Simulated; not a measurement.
# Surface bands of Pt(111), 9 layers, H below

Which states of Pt(111), 9 layers, H below live at the surface?

Program: an electronic-structure code. Level of theory: plane-wave DFT, PBEsol, built-in PAW, in the first sound run; inputs show where later runs differ. Results are calculated unless marked as measured.

## 1. Starting point

The cell holds 10 atoms: 9 Pt and 1 H. Its edges and angles: a = 2.772 Å, b = 2.772 Å, c = 37.006 Å, α = 90.0°, β = 90.0°, γ = 60.0°. Vacuum lies along c.

## 2. Relaxation

The structure is relaxed first, because levels and dipoles at a surface follow the positions of the outer atoms.

Contents of input.yaml:

```yaml
crystal:
  lattice:
    - [2.7718585823, 0.0, 0.0]
    - [1.3859292911, 2.4004999479, 0.0]
    - [0.0, 0.0, 37.0057044418]
  atoms:
    - { symbol: Pt, position: [0.3333333333, 0.3333333333, 0.2675263219] }
    - { symbol: Pt, position: [0.6666666667, 0.6666666667, 0.3286848133] }
    - { symbol: Pt, position: [0.0, 0.0, 0.3898433046] }
    - { symbol: Pt, position: [0.3333333333, 0.3333333333, 0.451001796] }
    - { symbol: Pt, position: [0.6666666667, 0.6666666667, 0.5121602874] }
    - { symbol: Pt, position: [0.0, 0.0, 0.5733187787] }
    - { symbol: Pt, position: [0.3333333333, 0.3333333333, 0.6344772701] }
    - { symbol: Pt, position: [0.6666666667, 0.6666666667, 0.6956357614] }
    - { symbol: Pt, position: [0.0, 0.0, 0.7567942528] }
    - { symbol: H, position: [0.0, 0.0, 0.2432057472] }
kpoints:
  mp_grid: { grid: [18, 18, 1] }
hamiltonian:
  xc: pbesol
scf:
  occupations: { method: fermi_dirac, width: 0.1 }
  convergence: { dr2_threshold: 1.0e-08 }
efield:
  axis: 3
  dipole_correction: true
  ramp_position: 0.97
  ramp_width: 0.06
relax:
  f_tol: 0.01
  max_steps: 60
  constraints: [{ sites: [2, 3, 4, 5] }]
output:
  write_potential: true
  write_density: true
  volumetric_format: npy
```

The run is started by

```sh
$ dft run input.yaml --threads 4 --pin off --max-ram 12288MiB --backend cpu --events-out ev --progress --plain --runs-dir out
```

Numbers of over 12 decimals in the logs are rounded to 6 here.

What it wrote:

```text
Engine: dft, x86_64-unknown-linux-gnu
Pseudopotentials: kind: paw
Pseudopotential: Pt, paw, valence charge 18, recommended cutoff 420 eV (normal), Pt.paw
Pseudopotential: H, paw, valence charge 1, recommended cutoff 420 eV (normal), H.paw
Functional definition: PBEsol
  exchange = pbesol_x
  correlation = pbesol_c
Crystal: 10 atoms, lattice volume = 246.230 Å³
Basis set: ecut = 420 eV, 4851 PW (Γ), exchange–correlation on 40×40×500 points (8 copies of the dense FFT grid, shifted against one another)
Bands: 98, of which v1, the nominal top of the filled ones, is band 82 counted from 1 (81 counted from 0)
Symmetry: 6 space group operations
Space group: P3m1 (ITA 156), of the structure as read, at distance tolerance 6.3e-5 Å
k-points: 37 of 324 (time reversal used)
Non-local potential: Pt, projectors of the file, l = 0: 3, l = 1: 2, l = 2: 2, l = 3: 1
Non-local potential: H, projectors of the file, l = 0: 2, l = 1: 1
PAW form: soft (Blöchl's): semilocal exchange-correlation on the pseudo side does not see the compensation charge
PAW frozen core: Pt, regenerated for the run's functional, and the local potential with it (the file was generated under x = pbe(κ = 0.804, μ = 0.219515), c = pbe(β = 0.066725))
PAW one-centre angular grid: Pt, 590 points (default); XC on 64 Gauss nodes
PAW one-centre angular grid: H, 110 points (default); XC on 64 Gauss nodes
Initial density: superposition of atomic densities (neutral atoms: chi_scale 0, normalization atom), corrected by the library's trained network
Initial wavefunctions: pseudopotential atomic-orbital guess
Functional: x = pbesol(κ = 0.804, μ = 0.123457), c = pbesol(β = 0.046)
SCF iter   1: F=—  HF=-111469.361946 eV  |F-HF|=—  |Δ(HF+E_count)|=         —  Δρ=1.32e-2  dr2=1.69e1  ethr=1.77e-3  p=-0.000 e·Å  D=-1.39e-5 V/Å  ΔV_dip=0.00 eV  dr2_dipole=1.22e1  V_vac-E_F(+/−)=5.15/5.15 eV  ⟨swp⟩=7.8  Hψ=15644  notcnv=0  defer=73
efield: sawtooth ramp at fractional position 0.9700 (set: `efield.ramp_position`, or a place that a band, a saddle search or an elastic batch's reference lends), width 0.0600; the density the first Hamiltonian is built on has a dipole p = -0.000 e·Å; the dipole correction subtracts the counter field D = -1.39e-5 V/Å, which shifts the + side's vacuum level by +0.00 eV against the − side's; the planar-averaged density in the ramp window peaks in size at 2.9e-5 e/Å³
preconditioner: auto → LDOS  [metal: Δε(μ)=0.003 eV  Ē_g=8.095 eV  σ=0.100 eV  W_gap=0.01  n_scr=30 (ndim 8)  ℏωp=22.6 eV  f_vac=0.418  D(μ)=15.14/eV (n_scr^D=188)  β→1.0]
SCF iter   2: F=—  HF=-111469.291600 eV  |F-HF|=—  |Δ(HF+E_count)|=   7.03e-2  Δρ=4.10e-3  dr2=1.16e-1  ethr=1.77e-3  p=-0.026 e·Å  D=-1.94e-2 V/Å  ΔV_dip=0.72 eV  dr2_dipole=3.09e-3  V_vac-E_F(+/−)=5.83/5.11 eV  ⟨swp⟩=2.1  Hψ=4382  notcnv=0  defer=101
SCF iter   3: F=—  HF=-111469.288867 eV  |F-HF|=—  |Δ(HF+E_count)|=   2.73e-3  Δρ=2.37e-3  dr2=3.40e-2  ethr=7.13e-5  p=-0.020 e·Å  D=-1.46e-2 V/Å  ΔV_dip=0.54 eV  dr2_dipole=1.68e-4  V_vac-E_F(+/−)=5.73/5.19 eV  ⟨swp⟩=2.5  Hψ=6530  notcnv=0  defer=160
SCF iter   4: F=—  HF=-111469.284059 eV  |F-HF|=—  |Δ(HF+E_count)|=   4.81e-3  Δρ=6.28e-4  dr2=5.59e-3  ethr=2.09e-5  p=-0.023 e·Å  D=-1.70e-2 V/Å  ΔV_dip=0.63 eV  dr2_dipole=1.96e-6  V_vac-E_F(+/−)=5.79/5.16 eV  ⟨swp⟩=2.1  Hψ=5580  notcnv=0  defer=160
SCF iter   5: F=—  HF=-111469.283878 eV  |F-HF|=—  |Δ(HF+E_count)|=   1.81e-4  Δρ=2.55e-4  dr2=1.40e-3  ethr=3.43e-6  p=-0.023 e·Å  D=-1.70e-2 V/Å  ΔV_dip=0.63 eV  dr2_dipole=9.07e-8  V_vac-E_F(+/−)=5.79/5.16 eV  ⟨swp⟩=2.1  Hψ=5026  notcnv=0  defer=160
SCF iter   6: F=—  HF=-111469.283828 eV  |F-HF|=—  |Δ(HF+E_count)|=   5.01e-5  Δρ=1.16e-4  dr2=1.45e-4  ethr=8.58e-7  p=-0.023 e·Å  D=-1.70e-2 V/Å  ΔV_dip=0.63 eV  dr2_dipole=2.09e-7  V_vac-E_F(+/−)=5.80/5.17 eV  ⟨swp⟩=1.8  Hψ=4284  notcnv=0  defer=160
SCF iter   7: F=—  HF=-111469.283847 eV  |F-HF|=—  |Δ(HF+E_count)|=   1.93e-5  Δρ=4.01e-5  dr2=1.53e-5  ethr=8.89e-8  p=-0.023 e·Å  D=-1.70e-2 V/Å  ΔV_dip=0.63 eV  dr2_dipole=1.33e-7  V_vac-E_F(+/−)=5.80/5.17 eV  ⟨swp⟩=2.1  Hψ=4812  notcnv=0  defer=160
SCF iter   8: F=—  HF=-111469.283820 eV  |F-HF|=—  |Δ(HF+E_count)|=   2.66e-5  Δρ=2.12e-5  dr2=3.72e-6  ethr=9.37e-9  p=-0.023 e·Å  D=-1.71e-2 V/Å  ΔV_dip=0.63 eV  dr2_dipole=6.59e-10  V_vac-E_F(+/−)=5.80/5.17 eV  ⟨swp⟩=2.1  Hψ=4740  notcnv=0  defer=160
SCF iter   9: F=—  HF=-111469.283682 eV  |F-HF|=—  |Δ(HF+E_count)|=   1.38e-4  Δρ=7.21e-6  dr2=4.41e-7  ethr=2.28e-9  p=-0.023 e·Å  D=-1.71e-2 V/Å  ΔV_dip=0.63 eV  dr2_dipole=1.23e-9  V_vac-E_F(+/−)=5.80/5.17 eV  ⟨swp⟩=1.6  Hψ=4391  notcnv=0  defer=113
SCF iter  10: F=—  HF=-111469.283682 eV  |F-HF|=—  |Δ(HF+E_count)|=   1.03e-8  Δρ=3.40e-6  dr2=5.93e-8  ethr=2.71e-10  p=-0.023 e·Å  D=-1.71e-2 V/Å  ΔV_dip=0.63 eV  dr2_dipole=4.59e-9  V_vac-E_F(+/−)=5.80/5.17 eV  ⟨swp⟩=2.1  Hψ=5130  notcnv=0  defer=108
SCF iter  11: F=—  HF=-111469.283682 eV  |F-HF|=—  |Δ(HF+E_count)|=   4.94e-8  Δρ=7.44e-7  dr2=1.05e-8  ethr=6.13e-12  p=-0.023 e·Å  D=-1.71e-2 V/Å  ΔV_dip=0.63 eV  dr2_dipole=9.70e-10  V_vac-E_F(+/−)=5.80/5.17 eV  ⟨swp⟩=10.2  Hψ=25846  notcnv=0
SCF iter  12: F=-111469.283682 eV  HF=-111469.283682 eV  |F-HF|=2.62e-10  |Δ(HF+E_count)|=   2.88e-8  Δρ=2.88e-7  dr2=1.01e-9  ethr=6.13e-12  p=-0.023 e·Å  D=-1.71e-2 V/Å  ΔV_dip=0.63 eV  dr2_dipole=1.97e-10  V_vac-E_F(+/−)=5.80/5.17 eV  ⟨swp⟩=8.9  Hψ=21448  notcnv=0
SCF 1 converged in 12 iterations: F = -111469.283682 eV  dr2 = 1.01e-9
  greatest PAW one-centre occupation: 1.000 electrons in one spin orbital (limit 2), on the Pt atom at site 6 (counted from 0), in its partial waves of l = 0
relax step   1: F+E_penalty+E_count = -111469.28368210 eV  Δ(F+E_penalty+E_count) = +0.000e0 eV  max|allowed force component| = 4.254e-1 eV/Å  Δτ_max = 0.0000 Å  (12 SCF iters, accepted)
Initial density: handed on by an earlier stage of this run
Initial wavefunctions: those handed on with the density
iter 1 solved again at ethr=1.02e-4 eV; its pass at ethr=3.10e-3 eV (dr2=1.66e-1 eV) is discarded
SCF iter   1: F=—  HF=-111469.316337 eV  |F-HF|=—  |Δ(HF+E_count)|=         —  Δρ=8.55e-3  dr2=1.58e-1  ethr=1.02e-4  p=-0.023 e·Å  D=-1.71e-2 V/Å  ΔV_dip=0.63 eV  dr2_dipole=5.58e-5  V_vac-E_F(+/−)=5.80/5.17 eV  ⟨swp⟩=2.0  Hψ=14288  notcnv=0  defer=158
[...]
SCF iter   9: F=—  HF=-111469.305634 eV  |F-HF|=—  |Δ(HF+E_count)|=   6.55e-8  Δρ=1.68e-6  dr2=4.52e-8  ethr=2.15e-10  p=-0.023 e·Å  D=-1.71e-2 V/Å  ΔV_dip=0.63 eV  dr2_dipole=5.86e-9  V_vac-E_F(+/−)=5.80/5.17 eV  ⟨swp⟩=1.7  Hψ=4010  notcnv=0  defer=164
SCF iter  10: F=-111469.305634 eV  HF=-111469.305634 eV  |F-HF|=1.70e-9  |Δ(HF+E_count)|=   2.52e-9  Δρ=8.55e-7  dr2=6.52e-9  ethr=6.13e-12  p=-0.023 e·Å  D=-1.71e-2 V/Å  ΔV_dip=0.63 eV  dr2_dipole=1.07e-9  V_vac-E_F(+/−)=5.80/5.17 eV  ⟨swp⟩=9.6  Hψ=24448  notcnv=0
SCF 3 converged in 10 iterations: F = -111469.305634 eV  dr2 = 6.52e-9
relax step   3: F+E_penalty+E_count = -111469.30563353 eV  Δ(F+E_penalty+E_count) = -1.365e-2 eV  max|allowed force component| = 7.116e-2 eV/Å  Δτ_max = 0.0964 Å  (10 SCF iters, accepted)
SCF iter   1: F=—  HF=-111469.306447 eV  |F-HF|=—  |Δ(HF+E_count)|=         —  Δρ=6.62e-4  dr2=9.49e-4  ethr=1.00e-5  p=-0.023 e·Å  D=-1.71e-2 V/Å  ΔV_dip=0.63 eV  dr2_dipole=1.05e-4  V_vac-E_F(+/−)=5.80/5.17 eV  ⟨swp⟩=3.1  Hψ=7191  notcnv=0  defer=167
efield: sawtooth ramp at fractional position 0.9700 (set: `efield.ramp_position`, or a place that a band, a saddle search or an elastic batch's reference lends), width 0.0600; the density the first Hamiltonian is built on has a dipole p = -0.023 e·Å; the dipole correction subtracts the counter field D = -1.71e-2 V/Å, which shifts the + side's vacuum level by +0.63 eV against the − side's; the planar-averaged density in the ramp window peaks in size at 7.4e-7 e/Å³
preconditioner: auto → LDOS  [metal: Δε(μ)=0.009 eV  Ē_g=8.127 eV  σ=0.100 eV  W_gap=0.02  n_scr=30 (ndim 8)  ℏωp=22.6 eV  f_vac=0.415  D(μ)=15.18/eV (n_scr^D=188)  β→1.0]
SCF iter   2: F=—  HF=-111469.306374 eV  |F-HF|=—  |Δ(HF+E_count)|=   7.36e-5  Δρ=2.87e-4  dr2=4.99e-4  ethr=5.82e-7  p=-0.023 e·Å  D=-1.70e-2 V/Å  ΔV_dip=0.63 eV  dr2_dipole=2.97e-5  V_vac-E_F(+/−)=5.80/5.17 eV  ⟨swp⟩=2.9  Hψ=7449  notcnv=0  defer=167
SCF iter   3: F=—  HF=-111469.306283 eV  |F-HF|=—  |Δ(HF+E_count)|=   9.04e-5  Δρ=1.02e-4  dr2=9.76e-5  ethr=3.06e-7  p=-0.023 e·Å  D=-1.68e-2 V/Å  ΔV_dip=0.62 eV  dr2_dipole=3.25e-7  V_vac-E_F(+/−)=5.80/5.18 eV  ⟨swp⟩=2.5  Hψ=6096  notcnv=0  defer=167
SCF iter   4: F=—  HF=-111469.306280 eV  |F-HF|=—  |Δ(HF+E_count)|=   2.97e-6  Δρ=2.19e-5  dr2=2.19e-6  ethr=5.99e-8  p=-0.023 e·Å  D=-1.70e-2 V/Å  ΔV_dip=0.63 eV  dr2_dipole=3.65e-7  V_vac-E_F(+/−)=5.80/5.17 eV  ⟨swp⟩=2.7  Hψ=5696  notcnv=0  defer=167
SCF iter   5: F=—  HF=-111469.306115 eV  |F-HF|=—  |Δ(HF+E_count)|=   1.66e-4  Δρ=8.24e-6  dr2=7.08e-7  ethr=1.34e-9  p=-0.023 e·Å  D=-1.70e-2 V/Å  ΔV_dip=0.63 eV  dr2_dipole=1.29e-7  V_vac-E_F(+/−)=5.80/5.17 eV  ⟨swp⟩=2.8  Hψ=6903  notcnv=0  defer=167
SCF iter   6: F=—  HF=-111469.306115 eV  |F-HF|=—  |Δ(HF+E_count)|=   5.63e-8  Δρ=3.98e-6  dr2=2.13e-7  ethr=4.34e-10  p=-0.023 e·Å  D=-1.70e-2 V/Å  ΔV_dip=0.63 eV  dr2_dipole=3.44e-8  V_vac-E_F(+/−)=5.80/5.17 eV  ⟨swp⟩=2.0  Hψ=4723  notcnv=0  defer=167
SCF iter   7: F=—  HF=-111469.306115 eV  |F-HF|=—  |Δ(HF+E_count)|=   6.60e-8  Δρ=1.53e-6  dr2=2.65e-8  ethr=1.31e-10  p=-0.023 e·Å  D=-1.70e-2 V/Å  ΔV_dip=0.63 eV  dr2_dipole=5.30e-9  V_vac-E_F(+/−)=5.80/5.17 eV  ⟨swp⟩=1.5  Hψ=3946  notcnv=0  defer=167
SCF iter   8: F=-111469.306115 eV  HF=-111469.306115 eV  |F-HF|=3.51e-9  |Δ(HF+E_count)|=   2.05e-8  Δρ=6.42e-7  dr2=3.67e-9  ethr=6.13e-12  p=-0.023 e·Å  D=-1.70e-2 V/Å  ΔV_dip=0.63 eV  dr2_dipole=6.39e-11  V_vac-E_F(+/−)=5.80/5.17 eV  ⟨swp⟩=9.9  Hψ=24643  notcnv=0
SCF 4 converged in 8 iterations: F = -111469.306115 eV  dr2 = 3.67e-9
relax step   4: F+E_penalty+E_count = -111469.30611478 eV  Δ(F+E_penalty+E_count) = -4.812e-4 eV  max|allowed force component| = 1.282e-3 eV/Å  Δτ_max = 0.0135 Å  (8 SCF iters, accepted)
NSCF: frozen V_eff on 37 k-points
the band table was solved once a step of the walk had ended and its energy, with any forces and stress, was formed, with the checks that follow a solve (18345 applications of the Hamiltonian). They found nothing against the state; the energy, forces and stress were not computed again (output.eigenvalues in the input reference)
WARN: The output density's exchange-correlation potential varies sharply where the density is thin. Do not read a vacuum level from v_tot or v_xc, or from such a field of the output density. On a cell that repeats whose density bears no net charge and no dipole along the vacuum's axis use v_es (v_loc + v_h of the components); under efield.dipole_correction with no amplitude use v_es + v_field, which holds any externa [...]
SCF converged after 8 iterations
Free energy (F): -111469.306115 eV
Harris-Foulkes:  -111469.306115 eV  (|F-HF|=3.51e-9)
Internal energy: -111468.825168 eV  (E = F + TS)
E sigma→0 (E₀):  -111469.065641 eV
Entropy (-TS):   -0.480947 eV (-48.095 meV/atom)
Fermi energy:    10.432452 eV
Dipole field:    D = -0.017040 V/Å  (p = -0.023188 e·Å, saw-weighted, corrected)
Work function:   Φ+ = 5.8000 eV   Φ− = 5.1694 eV
Levels:          The Fermi level and band energies are counted from a zero that moves with the ramp; work functions are not
--- Per-component energies (eV) ---
  E_band       = -3242.010544
  E_kinetic    = 5752.635628
  E_local      = -459481.938533  (includes V_loc(G=0)·N_el)
  E_nonlocal   = 1828.822125
  E_hartree    = 227004.193190
  E_xc         = -2350.493658
  E_vxc        = -2731.303388  (∫ρ·V_xc dr)
  E_paw        = -83847.585893  (= ΣΔE_a)
  E_vpaw       = -2619.657200  (= ΣTr[D̂ρ^β])
  E_aug_tail   = 0.000708  (compensation charges beyond the density's cutoff)
  E_efield     = 0.000198  (sawtooth field / dipole correction)
  E_vefield    = 1.039625  (∫n·V_field dr)
  E_ewald      = 199622.958237
  E_core_change = 2.582831  (= ΣΔE_core)
  E_smearing   = -0.480947  (= −TS)
  E_closure    = 0.000000  (closes the sum)
  Σ components = -111469.306115   (vs F -111469.306115, Δ=0.00e0)
--- Forces (eV/Å), atoms counted from 1 ---
  atom   1  Pt    -0.00000000     0.00000000    -0.00040559
  atom   2  Pt    -0.00000000     0.00000000    -0.00128234
  atom   3  Pt    -0.00000000     0.00000000     0.04186768
  atom   4  Pt     0.00000000     0.00000000    -0.03558682
  atom   5  Pt     0.00000000     0.00000000     0.00142342
  atom   6  Pt     0.00000000     0.00000000    -0.00687785
  atom   7  Pt     0.00000000     0.00000000     0.00043841
  atom   8  Pt     0.00000000    -0.00000000     0.00091431
  atom   9  Pt     0.00000000    -0.00000000    -0.00089405
  atom  10  H      0.00000000     0.00000000     0.00039858
  max |Σ_I F_I| component: 4.24e-6 eV/Å
--- Band table (eV; the first three rows and the last of 37) ---
  k-point 0: bands = [... 78 lower, 8.9271, 9.1541, 9.1541, 9.2625, 9.5010, 9.5010, 9.8985, 9.8985, ... 12 higher]
  k-point 1: bands = [... 78 lower, 8.9555, 8.9848, 9.1701, 9.2711, 9.5099, 9.6049, 9.8326, 9.9056, ... 12 higher]
  k-point 2: bands = [... 78 lower, 8.9892, 9.0073, 9.2072, 9.2264, 9.5306, 9.6623, 9.9230, 10.2642, ... 12 higher]
  k-point 36: bands = [... 78 lower, 10.2004, 10.2234, 10.2431, 13.9519, 14.5814, 14.8359, 14.9100, 14.9669, ... 12 higher]
--- Relaxed structure (4 steps of the walk, 4 accepted, 0 SCFs on fresh bases) ---
  F+E_penalty+E_count = -111469.30611478 eV   max|allowed force component| = 1.282e-3 eV/Å
  atoms:
    - { symbol: Pt, position: [0.333333, 0.333333, 0.265167] }
    - { symbol: Pt, position: [0.666667, 0.666667, 0.328432] }
    - { symbol: Pt, position: [0.0, 0.0, 0.3898433046] }
    - { symbol: Pt, position: [0.333333, 0.333333, 0.451001796] }
    - { symbol: Pt, position: [0.666667, 0.666667, 0.5121602874] }
    - { symbol: Pt, position: [0.0, 0.0, 0.5733187787] }
    - { symbol: Pt, position: [0.333333, 0.333333, 0.634282] }
    - { symbol: Pt, position: [0.666667, 0.666667, 0.695121] }
    - { symbol: Pt, position: [0, 0, 0.756668] }
    - { symbol: H, position: [8.73941195905906e-19, 8.739411958743652e-19, 0.240142] }
```

Run time: 49 s. Hardware: 4 threads of Intel Xeon 6975P-C (Granite Rapids), shared host; peak memory 1.2 GiB.

Step by step:

| step | energy less that of the first step (eV) | largest force component (eV/Å) |
| --- | --- | --- |
| 1 | 0.0000 | 0.4254 |
| 2 | -0.0083 | 0.3061 |
| 3 | -0.0220 | 0.0712 |
| 4 | -0.0224 | 0.0013 |

Forces are held to the 6 operations that the run works with; a distortion that breaks them can't arise in this run.

The atoms that moved most (Å):

| atom | dx | dy | dz | length |
| --- | --- | --- | --- | --- |
| H10 | 0.000 | 0.000 | -0.113 | 0.113 |
| Pt1 | 0.000 | 0.000 | -0.087 | 0.087 |
| Pt8 | 0.000 | 0.000 | -0.019 | 0.019 |
| Pt2 | 0.000 | 0.000 | -0.009 | 0.009 |
| Pt7 | 0.000 | 0.000 | -0.007 | 0.007 |

Final coordinates:

```cif
data_structure
_symmetry_space_group_name_H-M 'P 1'
_symmetry_Int_Tables_number 1
_cell_length_a 2.7719
_cell_length_b 2.7719
_cell_length_c 37.0057
_cell_angle_alpha 90.000
_cell_angle_beta 90.000
_cell_angle_gamma 60.000
_cell_volume 246.23
loop_
_atom_site_label
_atom_site_type_symbol
_atom_site_fract_x
_atom_site_fract_y
_atom_site_fract_z
_atom_site_occupancy
Pt1 Pt 0.33333 0.33333 0.26517 1
Pt2 Pt 0.66667 0.66667 0.32843 1
Pt3 Pt 0.00000 0.00000 0.38984 1
Pt4 Pt 0.33333 0.33333 0.45100 1
Pt5 Pt 0.66667 0.66667 0.51216 1
Pt6 Pt 0.00000 0.00000 0.57332 1
Pt7 Pt 0.33333 0.33333 0.63428 1
Pt8 Pt 0.66667 0.66667 0.69512 1
Pt9 Pt 0.00000 0.00000 0.75667 1
H10 H 0.00000 0.00000 0.24014 1
```

Numbers from this step:

```
energy at zero smearing        : -111469.0656 eV
work function, upper face      : 5.800 eV
work function, lower face      : 5.169 eV
dipole along the normal        : -0.02319 e·Å
step between the vacuum levels : 0.6306 eV
```

The relaxation took 4 steps and lowered the energy by 0.022 eV; the largest force on the free atoms ends at 0.0013 eV/Å.

The work function of the upper face is 5.80 eV.

(Part 1 of 3 ends here.)

[Logs are printed without paths, hosts, clocks, repeated set-up lines and the standing remarks that a program may print on its own settings, such as how far it seeks lower states.]

[Hosts, paths, dates, database ids (printed as entryN), source tags and the programs' standing remarks are cut or masked in the printed files.]

[Maps of the electrostatic potential energy from the program leave out the sawtooth potential of an applied field or a dipole correction, so their vacuum need not be flat; planar profiles and work functions include it.]
